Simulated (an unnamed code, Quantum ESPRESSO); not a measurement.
## BN (111), zinc blende: a film clamped to its substrate

A thin film takes the in-plane lattice of its substrate and is free along the normal. How do the free axis and the stress follow the misfit? The strained cell has c along the film normal; unstrained it is a = 2.5492 Å, b = 2.5492 Å, c = 6.2443 Å, α = 90.00°, β = 90.00°, γ = 120.00°, with 6 atoms.

Calculated with the unnamed code, PBEsol, PAW files of the set soft_1, cutoff 600 eV, Fermi–Dirac smearing 0.02 eV, k-mesh 12×12×5, no spin polarisation, no spin-orbit coupling.

Relaxed positions at 0 %:

```
atom       x       y       z
   N  0.0000  0.0000  0.7500
   N  0.3333  0.6667  0.0833
   N  0.6667  0.3333  0.4167
   B  0.0000  0.0000  0.0000
   B  0.3333  0.6667  0.3333
   B  0.6667  0.3333  0.6667
```

| ε∥ (%) | a (Å) | c (Å) | ε⊥ (%) | σ (GPa, tension positive) |
| --- | --- | --- | --- | --- |
| −3 | 2.4728 | 6.2757 | 0.503 | −36.54 |
| −2 | 2.4982 | 6.2652 | 0.334 | −23.28 |
| 0 | 2.5492 | 6.2443 | 0.000 | −0.01 |
| 1 | 2.5747 | 6.2343 | −0.160 | 10.11 |
| 2 | 2.6002 | 6.2243 | −0.320 | 19.32 |
| 3 | 2.6257 | 6.2145 | −0.478 | 27.66 |

**Question.** Fit both responses and give the free strain and the stress at −1 %, a row left out above.

Least squares with y = y0 + y1 ε + y2 ε² (ε in %) gives ε⊥ = 0.001 + (−0.1635) ε + (0.0013) ε² and σ = −0.04 + (10.683) ε + (−0.489) ε² GPa. The linear terms put the ratio of free to applied strain at −0.163 and the biaxial modulus at 1068 GPa.

At −1 % the free strain comes out as 0.166 %. The run itself gives 0.167 %, so the estimate misses by 0.001 %, a rounding's worth.

The stress comes out as −11.21 GPa. The run itself gives −11.12 GPa, so the estimate misses by 0.09 GPa; the fitted rows themselves lie up to 0.08 GPa off the law.

The negative ε² term means that the crystal stiffens in compression and softens in tension.

The same fit over all rows at other levels or in other programs gives the strain ratio = −0.158 with PBEsol (Quantum ESPRESSO, PseudoDojo).

Wall times in the study that this comes from, which may hold more runs than are used here (PBEsol, BN), on shared hosts:

| program | run | atoms | k-mesh | cutoff | hardware | runs | wall time |
| --- | --- | --- | --- | --- | --- | --- | --- |
| unnamed code | cell relaxation | 2 | 13×13×13 | 600 eV | 8 threads of Arm Neoverse V1 | 1 | 1.2 s |
| unnamed code | cell relaxation and bands | 6 | 12×12×5 | 600 eV | 8 threads of Arm Neoverse V1 | 7 | 5.6 to 9.2 s each |

[Logs are printed without paths, hosts, clocks, repeated set-up lines and the standing remarks that a program may print on its own settings, such as how far it seeks lower states.]

[This study's Quantum ESPRESSO runs used version 7.5.]
